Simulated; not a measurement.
# MgSnO3 in I4/mcm, a phase reached by a soft mode: a soft mode frozen in

Aim: this structure of MgSnO3 in I4/mcm, a phase reached by a soft mode is to be tested for unstable modes, and one is followed downhill.

Calculated with an electronic-structure code; DFT PBEsol, scalar-relativistic, plane waves, PAW; PAW set soft_1.

The structure was built from a prototype and need not be the compound's stable phase.

### 1. Set-up

It takes space group I4/mcm (No. 140, tetragonal). Conventional cell: a = 5.494 Å, b = 5.494 Å, c = 7.842 Å, α = 90.00°, β = 90.00°, γ = 90.00°. Mg has 4 O at 2.32 Å nearest. Sn has 6 O at 1.96 to 2.06 Å nearest. Nearest to O lie 2 Sn at 2.06 Å and 2 Mg at 2.32 Å. Nearest to O lie 2 Sn at 1.96 Å. Farther neighbours and most contacts between anions are not listed.

### 2. Linear response at the zone centre

This phase was reached earlier by freezing in an unstable mode of a structure of higher symmetry and relaxing. Its zone-centre modes can show that it is still unstable.

input.yaml

```yaml
crystal:
  lattice:
    - [-2.7470698359, 2.7470698359, 3.920773283]
    - [2.7470698359, -2.7470698359, 3.920773283]
    - [2.7470698359, 2.7470698359, -3.920773283]
  atoms:
    - { symbol: Mg, position: [0.75, 0.25, 0.5] }
    - { symbol: Mg, position: [0.25, 0.75, 0.5] }
    - { symbol: Sn, position: [0.0, 0.0, 0.0] }
    - { symbol: Sn, position: [0.5, 0.5, 0.0] }
    - { symbol: O, position: [0.6603542561, 0.1603542561, 0.8207085122] }
    - { symbol: O, position: [0.3396457439, 0.8396457439, 0.1792914878] }
    - { symbol: O, position: [0.75, 0.75, 0.0] }
    - { symbol: O, position: [0.25, 0.25, 0.0] }
    - { symbol: O, position: [0.1603542561, 0.3396457439, 0.5] }
    - { symbol: O, position: [0.8396457439, 0.6603542561, 0.5] }
kpoints:
  mp_grid: { grid: [6, 6, 6] }
hamiltonian:
  xc: pbesol
  pseudopotentials: { kind: paw, paw: { folder: soft_1 }, xc_functional: pbe }
scf:
  occupations: { method: fixed }
output:
  eigenvalues: true
phonons:
  method: dfpt
  dielectric: true
  rigid_motions: translations
```

Started as:

```
$ dft run input.yaml --threads 8 --pin off --max-ram 16384MiB --backend cpu --events-out ev --progress --plain --runs-dir out
```

Numbers of over 12 decimals in the logs are rounded to 6 here.

The program printed:

```text
Engine: dft, aarch64-unknown-linux-gnu
Pseudopotentials: kind: paw
Pseudopotential: Mg, paw, valence charge 10, recommended cutoff 420 eV (normal), soft_1/Mg.paw
Pseudopotential: Sn, paw, valence charge 14, recommended cutoff 420 eV (normal), soft_1/Sn.paw
Pseudopotential: O, paw, valence charge 6, recommended cutoff 420 eV (normal), soft_1/O.paw
Functional definition: PBEsol
  exchange = pbesol_x
  correlation = pbesol_c
Crystal: 10 atoms, lattice volume = 118.351 Å³
Basis set: ecut = 420 eV, 2285 PW (Γ), exchange–correlation on 80×80×80 points (8 copies of the dense FFT grid, shifted against one another)
Bands: 52, of which v1, the nominal top of the filled ones, is band 42 counted from 1 (41 counted from 0)
Symmetry: 16 space group operations
k-points: 112 of 216 (irreducible under 1 space group operation, time reversal used)
Non-local potential: Mg, projectors of the file, l = 0: 3, l = 1: 2, l = 2: 1
Non-local potential: Sn, projectors of the file, l = 0: 2, l = 1: 2, l = 2: 2, l = 3: 1
Non-local potential: O, projectors of the file, l = 0: 2, l = 1: 2, l = 2: 1
PAW form: soft (Blöchl's): semilocal exchange-correlation on the pseudo side does not see the compensation charge
PAW frozen core: Mg, regenerated for the run's functional, and the local potential with it (the file was generated under x = pbe(κ = 0.804, μ = 0.219515), c = pbe(β = 0.066725))
PAW frozen core: Sn, regenerated for the run's functional, and the local potential with it (the file was generated under x = pbe(κ = 0.804, μ = 0.219515), c = pbe(β = 0.066725))
PAW frozen core: O, regenerated for the run's functional, and the local potential with it (the file was generated under x = pbe(κ = 0.804, μ = 0.219515), c = pbe(β = 0.066725))
PAW one-centre angular grid: Mg, 110 points (default); XC on 64 Gauss nodes
PAW one-centre angular grid: Sn, 590 points (default); XC on 64 Gauss nodes
PAW one-centre angular grid: O, 110 points (default); XC on 64 Gauss nodes
Initial density: superposition of atomic densities (chi_scale 0.1, normalization cell, long waves kept (reshape's long-wave potential 0.01 eV rms))
Initial wavefunctions: pseudopotential atomic-orbital guess
Functional: x = pbesol(κ = 0.804, μ = 0.123457), c = pbesol(β = 0.046)
SCF iter   1: F=—  HF=-19092.254314 eV  |F-HF|=—  |Δ(HF+E_count)|=         —  Δρ=6.68e-2  dr2=3.64e0  ethr=3.10e-3  ⟨swp⟩=4.0  Hψ=22034  notcnv=0  defer=828
preconditioner: auto → Resta (q_TF=auto, 2.577 Å⁻¹)  ε∞=3.5  [insulator: Δε(μ)=1.829 eV  Ē_g=17.841 eV  n_scr=26 (ndim 8)  ℏωp=28.1 eV  f_vac=0.000  ε∞_Penn≈3.5]
SCF iter   2: F=—  HF=-19091.700421 eV  |F-HF|=—  |Δ(HF+E_count)|=   5.54e-1  Δρ=3.48e-2  dr2=8.32e-1  ethr=3.10e-3  ⟨swp⟩=3.0  Hψ=11660  notcnv=0  defer=714
SCF iter   3: F=—  HF=-19091.678647 eV  |F-HF|=—  |Δ(HF+E_count)|=   2.18e-2  Δρ=1.03e-2  dr2=1.31e-1  ethr=9.91e-4  ⟨swp⟩=2.1  Hψ=10160  notcnv=0  defer=745
SCF iter   4: F=—  HF=-19091.670483 eV  |F-HF|=—  |Δ(HF+E_count)|=   8.16e-3  Δρ=2.56e-3  dr2=6.13e-3  ethr=1.56e-4  ⟨swp⟩=2.0  Hψ=8111  notcnv=0  defer=895
SCF iter   5: F=—  HF=-19091.673256 eV  |F-HF|=—  |Δ(HF+E_count)|=   2.77e-3  Δρ=1.23e-3  dr2=1.56e-3  ethr=7.29e-6  ⟨swp⟩=2.0  Hψ=7905  notcnv=0  defer=896
SCF iter   6: F=—  HF=-19091.673531 eV  |F-HF|=—  |Δ(HF+E_count)|=   2.75e-4  Δρ=7.96e-4  dr2=6.59e-4  ethr=1.86e-6  ⟨swp⟩=2.0  Hψ=8436  notcnv=0  defer=896
SCF iter   7: F=—  HF=-19091.673494 eV  |F-HF|=—  |Δ(HF+E_count)|=   3.69e-5  Δρ=2.50e-4  dr2=7.09e-5  ethr=7.85e-7  ⟨swp⟩=2.0  Hψ=6789  notcnv=0  defer=807
SCF iter   8: F=—  HF=-19091.673494 eV  |F-HF|=—  |Δ(HF+E_count)|=   3.26e-9  Δρ=5.25e-5  dr2=2.69e-6  ethr=8.44e-8  ⟨swp⟩=2.0  Hψ=7097  notcnv=0  defer=416
SCF iter   9: F=—  HF=-19091.673494 eV  |F-HF|=—  |Δ(HF+E_count)|=   1.75e-7  Δρ=8.05e-6  dr2=4.14e-8  ethr=3.20e-9  ⟨swp⟩=2.0  Hψ=10362  notcnv=0  defer=416
SCF iter  10: F=—  HF=-19091.673494 eV  |F-HF|=—  |Δ(HF+E_count)|=   1.67e-8  Δρ=1.37e-6  dr2=2.01e-9  ethr=4.93e-11  ⟨swp⟩=2.0  Hψ=10062  notcnv=0  defer=416
SCF iter  11: F=—  HF=-19091.673494 eV  |F-HF|=—  |Δ(HF+E_count)|=  3.53e-10  Δρ=4.59e-7  dr2=1.48e-10  ethr=2.39e-12  ⟨swp⟩=2.0  Hψ=9712  notcnv=0  defer=416
SCF iter  12: F=-19091.673494 eV  HF=-19091.673494 eV  |F-HF|=1.46e-11  |Δ(HF+E_count)|=  3.64e-11  Δρ=1.45e-7  dr2=1.86e-11  ethr=1.00e-12  ⟨swp⟩=14.8  Hψ=37082  notcnv=0
SCF 1 converged in 12 iterations: F = -19091.673494 eV  dr2 = 1.86e-11
  greatest PAW one-centre occupation: 1.000 electrons in one spin orbital (limit 2), on the Mg atom at site 1 (counted from 0), in its partial waves of l = 0
NSCF: frozen V_eff on 4 k-points
DFPT response loops at Γ: preconditioner auto → Resta (q_TF=auto, 2.577 Å⁻¹)  ε∞=6.1 (no band partly filled); β = 1.00, the filter's whole step (`scf.mixing.beta` (0.50) is not read by the response loops at its default; to damp them type it under 1.00, their step now; it binds the ground state too); Broyden in place of MSR1
── the response to a field inside a basis, on 6×6×6 k-points: an SCF that follows is theirs, and a resumed run solves both again ──
Bands: 43, of which v1, the nominal top of the filled ones, is band 42 counted from 1 (41 counted from 0)
k-points: 28 of 216
Initial density: handed on by an earlier stage of this run
Initial wavefunctions: pseudopotential atomic-orbital guess (no wavefunctions were taken with the density)
Eigensolver: Dense (28 Hₖ)
SCF iter   1: F=—  HF=-19091.255002 eV  |F-HF|=—  |Δ(HF+E_count)|=         —  Δρ=6.75e-4  dr2=1.65e-4  ethr=1.00e-1
preconditioner: auto → Resta (q_TF=auto, 2.577 Å⁻¹)  ε∞=4.8  [insulator: Δε(μ)=1.858 eV  Ē_g=14.525 eV  n_scr=26 (ndim 8)  ℏωp=28.1 eV  f_vac=0.004  ε∞_Penn≈4.8]
SCF iter   2: F=—  HF=-19091.255101 eV  |F-HF|=—  |Δ(HF+E_count)|=   9.91e-5  Δρ=3.61e-4  dr2=5.73e-5  ethr=1.96e-7
SCF iter   3: F=—  HF=-19091.255155 eV  |F-HF|=—  |Δ(HF+E_count)|=   5.39e-5  Δρ=9.22e-5  dr2=6.83e-6  ethr=6.82e-8
SCF iter   4: F=—  HF=-19091.255156 eV  |F-HF|=—  |Δ(HF+E_count)|=   8.50e-7  Δρ=4.85e-5  dr2=2.65e-6  ethr=8.13e-9
SCF iter   5: F=—  HF=-19091.255155 eV  |F-HF|=—  |Δ(HF+E_count)|=   4.95e-7  Δρ=1.41e-5  dr2=1.95e-7  ethr=3.16e-9
SCF iter   6: F=-19091.255155 eV  HF=-19091.255155 eV  |F-HF|=2.24e-8  |Δ(HF+E_count)|=   6.06e-8  Δρ=6.51e-6  dr2=4.22e-8  ethr=2.32e-10
SCF 1 converged in 6 iterations: F = -19091.255155 eV  dr2 = 4.22e-8
  greatest PAW one-centre occupation: 1.000 electrons in one spin orbital (limit 2), on the Mg atom at site 0 (counted from 0), in its partial waves of l = 0
DFPT response loops at Γ: preconditioner auto → Resta (q_TF=auto, 2.577 Å⁻¹)  ε∞=5.7 (no band partly filled); β = 1.00, the filter's whole step (`scf.mixing.beta` (0.50) is not read by the response loops at its default; to damp them type it under 1.00, their step now; it binds the ground state too); Broyden in place of MSR1
WARN: field response: ε∞ stands inside a basis, on 6×6×6 points; the force constants stand on the 6×6×6 k-mesh, whose period is 13.83 times the interband length at k = (0.0000, 0.0000, 0.0000), direct gap 1.902 eV, under 14: take them and everything formed from them as unconverged, and compare with a denser kpoints.mp_grid
SCF converged after 12 iterations
Free energy (F): -19091.673494 eV
Harris-Foulkes:  -19091.673494 eV  (|F-HF|=1.46e-11)
Internal energy: -19091.673494 eV  (E = F + TS)
E sigma→0 (E₀):  -19091.673494 eV
Fermi energy:    8.394731 eV
--- Per-component energies (eV) ---
  E_band       = -779.099221
  E_kinetic    = 1496.969894
  E_local      = -6810.907482  (includes V_loc(G=0)·N_el)
  E_nonlocal   = 1003.106967
  E_hartree    = 2658.147551
  E_xc         = -726.652343
  E_vxc        = -774.866466  (∫ρ·V_xc dr)
  E_paw        = -10125.699745  (= ΣΔE_a)
  E_vpaw       = -1009.702388  (= ΣTr[D̂ρ^β])
  E_aug_tail   = 0.005092  (compensation charges beyond the density's cutoff)
  E_ewald      = -6587.542558
  E_core_change = 0.899131  (= ΣΔE_core)
  E_smearing   = -0.000000  (= −TS)
  E_closure    = 0.000000  (closes the sum)
  Σ components = -19091.673494   (vs F -19091.673494, Δ=0.00e0)
--- Band table (eV; the first three rows and the last of 112) ---
  k-point 0: bands = [... 38 lower, 8.0930, 8.0930, 8.1027, 8.1027, 10.0044, 12.6149, 14.1483, 16.2354, ... 6 higher]
  k-point 1: bands = [... 38 lower, 7.6881, 7.8580, 8.0525, 8.3010, 10.9140, 12.8073, 14.3803, 15.8503, ... 6 higher]
  k-point 2: bands = [... 38 lower, 7.4738, 7.9604, 8.0412, 8.3854, 12.3690, 13.3110, 14.9786, 15.2318, ... 6 higher]
  k-point 111: bands = [... 38 lower, 7.2328, 7.6368, 8.1948, 8.1948, 14.1079, 14.1416, 14.2415, 15.5046, ... 6 higher]
--- Phonons (Γ-DFPT): 8 representative perturbations + reference, on 112 of 216 k-points (Σ response iterations 31) ---
  k mesh reduced under 1 symmetry operation, with k and −k counted as one. Each operation leaves every solved perturbation unchanged. A smaller set is not considered because the run solves the response to a homogeneous field
  ASR residual: 1.306e-4 → 0.000e0 eV/Å²; symmetrization residual: 5.187e-6 eV/Å²
  ASR residual per site (eV/Å²): 6.62e-5 6.62e-5 1.65e-5 1.65e-5 5.13e-5 5.13e-5 1.31e-4 1.31e-4 5.13e-5 5.13e-5
  Γ frequencies (cm⁻¹): -288.40 -288.40 -194.43 -194.43 -76.98 -76.98 -69.90 0.00 0.00 0.00 130.86 203.23 203.23 219.36 219.36 223.93 282.76 311.26 311.26 327.03 360.06 360.06 434.73 498.12 517.41 570.29 624.92 624.92 841.25 842.22
  ε∞ (high-frequency dielectric tensor):
        4.382710     0.000000     0.000000
        0.000000     4.382710    -0.000000
        0.000000    -0.000000     4.189917
  softest optical mode at Γ: -288.40 cm⁻¹; the repairs (sum rule, projections) moved no ω² at Γ by more than (2.21 cm⁻¹)²
  Born effective charges Z* (e; rows j = field, columns β = displacement):
    site 0:
         2.34238   -0.00000    0.00000
        -0.00000    2.34238   -0.00000
         0.00000   -0.00000    2.53588
    site 1:
         2.34238   -0.00000    0.00000
        -0.00000    2.34238   -0.00000
         0.00000   -0.00000    2.53588
    site 2:
         4.02111   -0.41848   -0.00000
         0.41848    4.02111   -0.00000
         0.00000    0.00000    4.05273
    site 3:
         4.02111    0.41848    0.00000
        -0.41848    4.02111    0.00000
         0.00000   -0.00000    4.05273
    site 4:
        -2.32826    0.55086   -0.00000
         0.55086   -2.32826    0.00000
        -0.00000    0.00000   -1.72598
    site 5:
        -2.32826    0.55086   -0.00000
         0.55086   -2.32826    0.00000
        -0.00000    0.00000   -1.72598
    site 6:
        -1.70696   -0.00000   -0.00000
        -0.00000   -1.70696   -0.00000
        -0.00000   -0.00000   -3.13665
    site 7:
        -1.70696   -0.00000   -0.00000
        -0.00000   -1.70696    0.00000
        -0.00000    0.00000   -3.13665
    site 8:
        -2.32826   -0.55086    0.00000
        -0.55086   -2.32826   -0.00000
         0.00000    0.00000   -1.72598
    site 9:
        -2.32826   -0.55086    0.00000
        -0.55086   -2.32826   -0.00000
        -0.00000    0.00000   -1.72598
  Z* charge neutrality: 1.348e-2 e pre-enforcement
  solved inside a basis spanned on kpoints, on 6×6×6 k-points, its susceptibility summed on 10×10×12: ε∞ is read to err by 2.6e-2, Z* by 2.7e-2 e (field_mesh: kpoints solves on kpoints); Z* is corrected for what the basis lacks
  optical modes at Γ without the LO–TO term, one row a degenerate level:
      ω (cm⁻¹)  modes    IR ((D/Å)²/amu)
       -288.40      2             0.0000
       -194.43      2            45.9656
        -76.98      2             0.0000
        -69.90      1            26.6291
        130.86      1             0.0000
        203.23      2             0.1652
        219.36      2             8.9284
[...]
optical modes at Γ + LO–TO along q̂ = [1.0000, 0.0000, 0.0000]:
      ω (cm⁻¹)  modes    IR ((D/Å)²/amu)
[...]
optical modes at Γ + LO–TO along q̂ = [0.0000, 1.0000, 0.0000]:
      ω (cm⁻¹)  modes    IR ((D/Å)²/amu)
[...]
optical modes at Γ + LO–TO along q̂ = [0.0000, 0.0000, 1.0000]:
      ω (cm⁻¹)  modes    IR ((D/Å)²/amu)
[...]
223.93      1             0.0000
        311.26      2            22.5661
        327.03      1             0.0000
        360.06      2             0.0000
        400.57      1            20.9296
        434.73      1             0.0000
        498.12      1             0.0000
        517.41      1             0.0000
        570.29      1             0.0000
        624.92      2            38.7549
        842.22      1             0.0000
        924.32      1            40.3471
```

It took 5.4 min on 8 threads of Arm Neoverse V2, shared host; peak memory 2.9 GiB.

The column dr2 measures how far the density is from self-consistency, as an energy; F and HF (Harris–Foulkes) agree once it is small.

This step gave:

- gap on the k-mesh: 1.610 eV
- volume per atom: 11.84 Å³
- sum-rule residual before enforcement: 1.31e-4 eV/Å²
- miss of the charge sum rule: 0.01348 e
- estimated error of the dielectric tensor: 0.02557
- estimated error of the Born charges: 0.02737 e
- point group: 4/mmm
- highest optical mode at the zone centre (no LO-TO term): 842.2 cm⁻¹
- lowest optical zone-centre mode: -288.4 cm⁻¹
- mean high-frequency dielectric constant: 4.318
- largest Born charge (third of the trace): 4.032 e
- top of the zone-centre spectrum with the field: 924.3 cm⁻¹

Without the LO-TO term. Patterns of degenerate modes are one choice out of their space. The modes at Γ (shares of kinetic energy by element, %) (negative means imaginary):

```csv
mode,frequency (cm⁻¹),symmetry,Mg %,Sn %,O %
1,-288.4,Eg,5,0,95
2,-288.4,Eg,5,0,95
3,-194.4,Eu,37,0,63
4,-194.4,Eu,37,0,63
5,-77.0,Eg,76,0,24
6,-77.0,Eg,76,0,24
7,-69.9,A2u,76,1,22
8,0.0,acoustic,13,62,25
9,0.0,acoustic,13,62,25
10,0.0,acoustic,13,62,25
11,130.9,B2g,99,0,1
12,203.2,Eu,46,28,26
13,203.2,Eu,46,28,26
14,219.4,Eu,3,62,36
15,219.4,Eu,3,62,36
16,223.9,B1u,0,0,100
17,282.8,A2u,11,29,60
18,311.3,Eu,1,43,56
19,311.3,Eu,1,43,56
20,327.0,A1u,0,100,0
21,360.1,Eg,19,0,81
22,360.1,Eg,19,0,81
23,434.7,A1g,0,0,100
24,498.1,B1g,0,0,100
25,517.4,B2g,1,0,99
26,570.3,A2g,0,0,100
27,624.9,Eu,0,5,95
28,624.9,Eu,0,5,95
29,841.2,A2u,0,8,92
30,842.2,A2g,0,0,100
```

Displacements in mode 2 (-288.4 cm⁻¹), the largest set to 1:
```
Mg1 -0.01 -0.23  0.00
Mg2  0.01  0.23  0.00
Sn3  0.00  0.00  0.00
Sn4  0.00  0.00  0.00
O5   0.00  0.00  0.57
O6   0.00  0.00 -0.57
O7   0.04 -1.00  0.00
O8  -0.04  1.00  0.00
O9   0.00  0.00 -0.53
O10  0.00  0.00  0.53
```

Displacements in mode 6 (-77.0 cm⁻¹), the largest set to 1:
```
Mg1 -0.04  1.00  0.00
Mg2  0.04 -1.00  0.00
Sn3  0.00  0.00  0.00
Sn4  0.00  0.00  0.00
O5   0.00  0.00  0.46
O6   0.00  0.00 -0.46
O7   0.01  0.17  0.00
O8  -0.01 -0.17  0.00
O9   0.00  0.00 -0.50
O10  0.00  0.00  0.50
```

Before it was imposed, the acoustic sum rule was missed by 1.3e-4 eV/Å² and the charge sum rule by 0.013 e. Small misses are needed for a sound result but don't prove that mesh and cutoff are converged. The lowest optical mode is imaginary, 288.4i cm⁻¹, so the energy falls along it.

The log warns of the k mesh: “the force constants stand on the 6×6×6 k-mesh, whose period is 13.83 times the interband length at k = (0.0000, 0.0000, 0.0000), direct gap 1.902 eV, under 14: take them and everything formed from them as unconverged”.

### 3. The mode frozen in, largest atomic shift 0 Å

The mode followed lies at Γ with frequency 288.4i cm⁻¹ and is 2-fold degenerate, the softest among the wavevectors solved. At small amplitude the distorted cell has space group no. 15 by a symmetry search on the positions. The undistorted cell that holds it gives the zero of energy on the same k mesh.

input.yaml, as its differences from that of step 2:

```diff
@@ -22,8 +22,6 @@
 scf:
-  occupations: { method: fixed }
+  occupations: { method: gaussian, width: 0.02 }
 output:
+  forces: true
+  stress: true
   eigenvalues: true
-phonons:
-  method: dfpt
-  dielectric: true
-  rigid_motions: translations
```

The program printed:

```text
[...]
Crystal: 10 atoms, lattice volume = 118.351 Å³
Basis set: ecut = 420 eV, 2285 PW (Γ), exchange–correlation on 80×80×80 points (8 copies of the dense FFT grid, shifted against one another)
Bands: 52, of which v1, the nominal top of the filled ones, is band 42 counted from 1 (41 counted from 0)
Symmetry: 16 space group operations
[...]
k-points: 30 of 216
[...]
k-point 0: bands = [... 38 lower, 8.0930, 8.0930, 8.1027, 8.1027, 10.0044, 12.6149, 14.1483, 16.2354, ... 5 higher]
  k-point 1: bands = [... 38 lower, 7.6881, 7.8580, 8.0525, 8.3010, 10.9140, 12.8073, 14.3803, 15.8503, ... 5 higher]
  k-point 2: bands = [... 38 lower, 7.4738, 7.9604, 8.0412, 8.3853, 12.3690, 13.3110, 14.9786, 15.2318, ... 5 higher]
  k-point 29: bands = [... 38 lower, 7.2328, 7.6368, 8.1948, 8.1948, 14.1079, 14.1416, 14.2415, 15.5046, ... 5 higher]
[key lines of the parts left out:]
SCF converged after 8 iterations
Free energy (F): -19091.673494 eV
Fermi energy:    9.199640 eV
P = ⅓ Tr σ = -0.0040 GPa (-0.040 kbar)
```

Wall time 1.8 s (8 threads); peak memory 0.63 GiB.

This step gave:

```yaml
pressure: -0.003994 GPa
energy_from_the_undistorted_cell: 0 meV/atom
```

At this level the gap is 1.61 eV on the k-mesh of the self-consistent run, which can miss the band edges.

### 4. The mode frozen in, largest atomic shift 0.6 Å

The atoms are moved along the unstable eigenvector, the largest shift by 0.6 Å, with the cell fixed.

input.yaml, the sections that differ from step 3:

```yaml
crystal:
  lattice:
    - [-2.7470698359, 2.7470698359, 3.920773283]
    - [2.7470698359, -2.7470698359, 3.920773283]
    - [2.7470698359, 2.7470698359, -3.920773283]
  atoms:
    - { symbol: Mg, position: [0.7756111133, 0.25, 0.5256111133] }
    - { symbol: Mg, position: [0.2243888867, 0.75, 0.4743888867] }
    - { symbol: Sn, position: [0.0, 0.0, 0.0] }
    - { symbol: Sn, position: [0.5, 0.5, 0.0] }
    - { symbol: O, position: [0.6183259416, 0.1183259416, 0.8207085122] }
    - { symbol: O, position: [0.3816740584, 0.8816740584, 0.1792914878] }
    - { symbol: O, position: [0.859207271, 0.75, 0.109207271] }
    - { symbol: O, position: [0.140792729, 0.25, -0.109207271] }
    - { symbol: O, position: [0.2023825706, 0.3816740584, 0.5] }
    - { symbol: O, position: [0.7976174294, 0.6183259416, 0.5] }
# kpoints, hamiltonian, scf, output: as in step 3
```

The program printed:

```text
[...]
Crystal: 10 atoms, lattice volume = 118.351 Å³
Basis set: ecut = 420 eV, 2285 PW (Γ), exchange–correlation on 80×80×80 points (8 copies of the dense FFT grid, shifted against one another)
Bands: 52, of which v1, the nominal top of the filled ones, is band 42 counted from 1 (41 counted from 0)
Symmetry: 4 space group operations
[...]
k-points: 68 of 216
[...]
k-point 0: bands = [... 38 lower, 7.4157, 7.7280, 7.9434, 8.0161, 9.7287, 14.0715, 14.6458, 15.6671, ... 3 higher]
  k-point 1: bands = [... 38 lower, 7.2777, 7.6421, 7.8393, 8.0478, 10.5805, 13.9888, 14.8982, 15.2692, ... 3 higher]
  k-point 2: bands = [... 38 lower, 7.1876, 7.4363, 7.8511, 8.1189, 11.8856, 14.1901, 14.5454, 15.0878, ... 3 higher]
  k-point 67: bands = [... 38 lower, 7.2841, 7.4809, 7.7368, 7.8586, 12.8114, 14.2949, 14.4971, 15.3656, ... 3 higher]
[key lines of the parts left out:]
SCF converged after 8 iterations
Free energy (F): -19093.429437 eV
Fermi energy:    8.939069 eV
P = ⅓ Tr σ = -4.9882 GPa (-49.882 kbar)
```

The job ended after 4.1 s (8 threads; peak memory 0.73 GiB; 29 s of CPU time).

This step gave:

| Property | Result |
| --- | --- |
| pressure | -4.988 GPa |
| gap on the k-mesh | 1.580 eV |
| energy from the undistorted cell | -175.6 meV/atom |

The energy, extrapolated to zero smearing, is -175.59 meV/atom against the undistorted cell.

The run ends at a pressure of -4.99 GPa, with forces up to 0.80 eV/Å.

[end of part 1 of 3]

[Logs are printed without paths, hosts, clocks, repeated set-up lines and the standing remarks that a program may print on its own settings, such as how far it seeks lower states.]

[Hosts, paths, dates, database ids (printed as entryN), source tags and the programs' standing remarks are cut or masked in the printed files.]
